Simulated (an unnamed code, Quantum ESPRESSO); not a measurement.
# Screening and band shifts of honeycomb SiC, 1 layer, part 6 of 6

Aim: how honeycomb SiC, 1 layer screens a field along its normal, and what the field does to its bands.

Quantum ESPRESSO 7.5; plane-wave DFT, RPBE, GBRV ultrasoft pseudopotentials made under PBE; geometry and cross-check by the unnamed code with PAW datasets.

So far. Step 14 (Valence density): The density integrates to 8.000 electrons, as the 8 of the input ask. Step 19 (Cross-check with the unnamed code: field 0.1 V/Å): At 0.1 V/Å the unnamed code's dipole is 0.0126 e Å against 0.0125 from pw.x, under another functional.

## (22) SCF with pw.x, with smearing = mv, degauss = 0.01 and diagonalization = cg

How much does a setting matter? One run is repeated with a change.

Level of this step: plane-wave DFT, RPBE, GBRV ultrasoft pseudopotentials made under PBE (Quantum ESPRESSO 7.5). input_dft overrides the functional of the files.

Input file f1.w0.in:

```
&control
  prefix = 'f1.w0'
  outdir = './out'
  pseudo_dir = './pseudo'
  calculation = 'scf'
  tprnfor = .true.
  tefield = .true.
  dipfield = .true.
/
&system
  ibrav = 0
  nat = 2
  ntyp = 2
  ecutwfc = 40
  ecutrho = 200
  input_dft = 'rpbe'
  occupations = 'smearing'
  smearing = 'mv'
  degauss = 0.01
  edir = 3
  emaxpos = 0.97
  eopreg = 0.04
  eamp = 0.00194469
/
&electrons
  conv_thr = 1e-09
  mixing_beta = 0.4
  electron_maxstep = 120
  mixing_mode = 'plain'
  diagonalization = 'cg'
/
ATOMIC_SPECIES
  C   12.0110  c_pbe_v1.2.uspp.F.UPF
  Si  28.0850  si_pbe_v1.uspp.F.UPF
CELL_PARAMETERS angstrom
  3.09662585152473 0.00000000000000 0.00000000000000
  -1.54831292576236 2.68175665343603 -0.00000000000000
  0.00000000000000 -0.00000000000000 17.00000000000000
ATOMIC_POSITIONS crystal
  C   0.666666666667 0.333333333333 0.499999292395
  Si  0.333333333333 0.666666666667 0.500000707605
K_POINTS automatic
  12 12 1 0 0 0
```

Started as:

```sh
> OMP_NUM_THREADS=1 mpirun -n 2 pw.x -nk 2 -in f1.w0.in > f1.w0.out
```

The log of the run:

```text
[banner, memory and clock lines left out]
Program PWSCF v.7.5 starts
[citation notice left out]

[...]
bravais-lattice index     =            0
     lattice parameter (alat)  =       5.8518  a.u.
     unit-cell volume          =     952.6944 (a.u.)^3
     number of atoms/cell      =            2
     number of atomic types    =            2
     number of electrons       =         8.00
     number of Kohn-Sham states=            8
     kinetic-energy cutoff     =      40.0000  Ry
     charge density cutoff     =     200.0000  Ry
     scf convergence threshold =      1.0E-09
     mixing beta               =       0.4000
     number of iterations used =            8  plain     mixing
     Exchange-correlation= RPBE
                           (   1   4  44   4   0   0   0)

[...]
PseudoPot. # 1 for C  read from file:
     ./pseudo/c_pbe_v1.2.uspp.F.UPF
     Pseudo is Ultrasoft + core correction, Zval =  4.0
     Generated by new atomic code, or converted to UPF format
     Using radial grid of  721 points,  4 beta functions with:
                l(1) =   0
                l(2) =   0
                l(3) =   1
                l(4) =   1
     Q(r) pseudized with  8 coefficients,  rinner =    1.100   1.100   1.100

     PseudoPot. # 2 for Si read from file:
     ./pseudo/si_pbe_v1.uspp.F.UPF
     Pseudo is Ultrasoft + core correction, Zval =  4.0
     Generated by new atomic code, or converted to UPF format
     Using radial grid of  899 points,  6 beta functions with:
                l(1) =   0
                l(2) =   0
                l(3) =   1
                l(4) =   1
                l(5) =   2
                l(6) =   2
     Q(r) pseudized with  8 coefficients,  rinner =    0.900   0.900   0.900
                                                       0.900   0.900

     atomic species   valence    mass     pseudopotential
     C                 4.00    12.01100     C ( 1.00)
     Si                4.00    28.08500     Si( 1.00)

     No symmetry found

[...]
number of k points=    74  Marzari-Vanderbilt smearing, width (Ry)=  0.0100
[...]
Dense  grid:    45535 G-vectors     FFT dimensions: (  27,  27, 150)

     Smooth grid:    32583 G-vectors     FFT dimensions: (  24,  24, 135)

     Initial potential from superposition of free atoms

     starting charge       7.9993, renormalised to       8.0000

     negative rho (up, down):  4.249E-04 0.000E+00

     Adding external electric field

     Computed dipole along edir(3) :
        Dipole               -0.0000 Ry au,         -0.0000 Debye
        Dipole field         -0.0000 Ry au,

        E field amplitude [Ha a.u.]:  1.9447E-03
        Potential amp.        0.1199 Ry
        Total length         30.8403 bohr

     Starting wfcs are    8 randomized atomic wfcs

     Self-consistent Calculation

     iteration #  1     ecut=    40.00 Ry     beta= 0.40
     CG style diagonalization
     ethr =  1.00E-02,  avg # of iterations =  3.7

     negative rho (up, down):  3.505E-04 0.000E+00

     Adding external electric field

     Computed dipole along edir(3) :
        Dipole                0.0186 Ry au,          0.0473 Debye
        Dipole field          0.0002 Ry au,

        E field amplitude [Ha a.u.]:  1.9447E-03
        Potential amp.        0.1048 Ry
        Total length         30.8403 bohr

     total energy              =     -20.93450212 Ry
     estimated scf accuracy    <       0.69128478 Ry

     iteration #  2     ecut=    40.00 Ry     beta= 0.40
[...]
negative rho (up, down):  3.819E-04 0.000E+00

[...]
Dipole                0.0224 Ry au,          0.0570 Debye
[...]
E field amplitude [Ha a.u.]:  1.9447E-03
[...]
total energy              =     -21.06326176 Ry
     estimated scf accuracy    <       0.01811323 Ry

     iteration #  3     ecut=    40.00 Ry     beta= 0.40
[...]
negative rho (up, down):  4.637E-04 0.000E+00

[...]
Dipole                0.0209 Ry au,          0.0531 Debye
[...]
E field amplitude [Ha a.u.]:  1.9447E-03
[...]
total energy              =     -21.06585542 Ry
     estimated scf accuracy    <       0.00607732 Ry

     iteration #  4     ecut=    40.00 Ry     beta= 0.40
[...]
negative rho (up, down):  4.705E-04 0.000E+00

[...]
Dipole                0.0234 Ry au,          0.0595 Debye
[...]
E field amplitude [Ha a.u.]:  1.9447E-03
[...]
total energy              =     -21.06666423 Ry
     estimated scf accuracy    <       0.00073628 Ry

     iteration #  5     ecut=    40.00 Ry     beta= 0.40
[...]
c_bands:  1 eigenvalues not converged
     c_bands:  1 eigenvalues not converged
[...]
negative rho (up, down):  4.817E-04 0.000E+00

[...]
Dipole                0.0230 Ry au,          0.0583 Debye
[...]
E field amplitude [Ha a.u.]:  1.9447E-03
[...]
total energy              =     -21.06669110 Ry
     estimated scf accuracy    <       0.00017905 Ry

     iteration #  6     ecut=    40.00 Ry     beta= 0.40
[...]
negative rho (up, down):  4.869E-04 0.000E+00

[...]
Dipole                0.0238 Ry au,          0.0604 Debye
[...]
E field amplitude [Ha a.u.]:  1.9447E-03
[...]
total energy              =     -21.06672873 Ry
     estimated scf accuracy    <       0.00001697 Ry

[...]
iteration #  9     ecut=    40.00 Ry     beta= 0.40
[...]
c_bands:  1 eigenvalues not converged
[...]
negative rho (up, down):  4.935E-04 0.000E+00

[...]
Dipole                0.0237 Ry au,          0.0602 Debye
[...]
E field amplitude [Ha a.u.]:  1.9447E-03
[...]
total energy              =     -21.06673218 Ry
     estimated scf accuracy    <       0.00000002 Ry

     iteration # 10     ecut=    40.00 Ry     beta= 0.40
[...]
negative rho (up, down):  4.943E-04 0.000E+00

[...]
Dipole                0.0237 Ry au,          0.0602 Debye
[...]
E field amplitude [Ha a.u.]:  1.9447E-03
[...]
total energy              =     -21.06673219 Ry
     estimated scf accuracy    <          5.1E-09 Ry

     iteration # 11     ecut=    40.00 Ry     beta= 0.40
[...]
negative rho (up, down):  4.947E-04 0.000E+00

[...]
Dipole                0.0237 Ry au,          0.0602 Debye
[...]
E field amplitude [Ha a.u.]:  1.9447E-03
[...]
total energy              =     -21.06673219 Ry
     estimated scf accuracy    <          4.1E-09 Ry

     iteration # 12     ecut=    40.00 Ry     beta= 0.40
[...]
negative rho (up, down):  4.953E-04 0.000E+00

[...]
Dipole                0.0237 Ry au,          0.0602 Debye
[...]
E field amplitude [Ha a.u.]:  1.9447E-03
[...]
End of self-consistent calculation

          k = 0.0000 0.0000 0.0000 (  4031 PWs)   bands (ev):

   -16.4720  -6.5348  -4.1423  -4.1423   0.2502   1.5343   4.7161   4.7163

          k = 0.0000 0.0962 0.0000 (  4023 PWs)   bands (ev):

   -16.3581  -6.4156  -4.6408  -4.2777   0.4340   1.6802   2.0840   5.0772

[...]
the Fermi energy is    -2.0111 ev

!    total energy              =     -21.06673219 Ry
     estimated scf accuracy    <          2.7E-11 Ry
     smearing contrib. (-TS)   =       0.00000000 Ry
     internal energy E=F+TS    =     -21.06673219 Ry

     The total energy is F=E-TS. E is the sum of the following terms:
     one-electron contribution =    -111.41660817 Ry
     hartree contribution      =      57.20831988 Ry
     xc contribution           =      -7.98637984 Ry
     ewald contribution        =      41.12802063 Ry
     electric field correction =      -0.00008469 Ry

     convergence has been achieved in  12 iterations

     negative rho (up, down):  4.953E-04 0.000E+00

     Forces acting on atoms (cartesian axes, Ry/au):

     atom    1 type  1   force =    -0.00000001    0.00000001   -0.00091226
     atom    2 type  2   force =     0.00000001   -0.00000001    0.00091226

     Total force =     0.001290     Total SCF correction =     0.000003

[...]
```

Beside the run it was changed from:

| quantity | this run | unchanged run | difference |
| --- | --- | --- | --- |
| dipole along the normal (e·Å) | 0.01253 | 0.01253 | 0 |
| free energy (eV) | -286.6275 | -286.6275 | 0 |
| SCF iterations | 12 | 7 |  |

The free energy moves by +0 meV an atom.

This run starts from superposed atoms, the unchanged one from a saved density, so their iteration counts don't compare.

The physical values in this table stay within 0.05 %.

## (23) A check by hand

α = Δp/E = (0.01253 − (0.00000)) e Å / 0.1 V/Å = 0.1253 e Å²/V; times e/(4πε₀) = 14.40 V Å this is 1.805 Å³. With A = 8.304 Å², 4πα/A = 2.731 Å.

## (24) Summary of results

| Property | Result |
| --- | --- |
| polarisability along the normal, a cell | 1.80 Å³ |
| sheet polarisability 4πα/A | 2.73 Å |
| dipole without a field | 0 e·Å |
| Kohn-Sham ionisation potential, upper face | 4.95 eV |
| gap along the path at 0 V/Å | 2.58 eV |
| gap along the path at 0.2 V/Å | 2.58 eV |
| gap along the path at 0.4 V/Å | 2.58 eV |

In words: The sheet answers a field with a polarisability of 1.80 Å³ a cell, or 4πα/A = 2.73 Å (RPBE, GBRV ultrasoft (made under PBE)). In pw.x the dipole follows the field linearly over the range tried. A perfect conductor 2.73 Å thick would screen alike; the outer atoms lie 0.00 Å apart. At 0.1 V/Å the sheet takes 0.273 eV off the potential drop. At 0.2 V/Å the gap along the path is unchanged within 0.01 eV. Quantum ESPRESSO and the unnamed code give 1.805 and 1.811 Å³ for the polarisability (pw.x from 0 and 0.1 V/Å, the unnamed code from ±0.1 V/Å, under PBE), which agree. The ions stay at their zero-field places, so this is the electrons' response alone. Semilocal gaps are too small, and in strong fields empty levels can belong to the vacuum.

[Logs are printed without paths, hosts, clocks, repeated set-up lines and the standing remarks that a program may print on its own settings, such as how far it seeks lower states.]

[Hosts, paths, dates, database ids (printed as entryN), source tags and the programs' standing remarks are cut or masked in the printed files.]

[Maps of the electrostatic potential energy from the unnamed code leave out the sawtooth potential of an applied field or a dipole correction, so their vacuum need not be flat; planar profiles and work functions include it.]
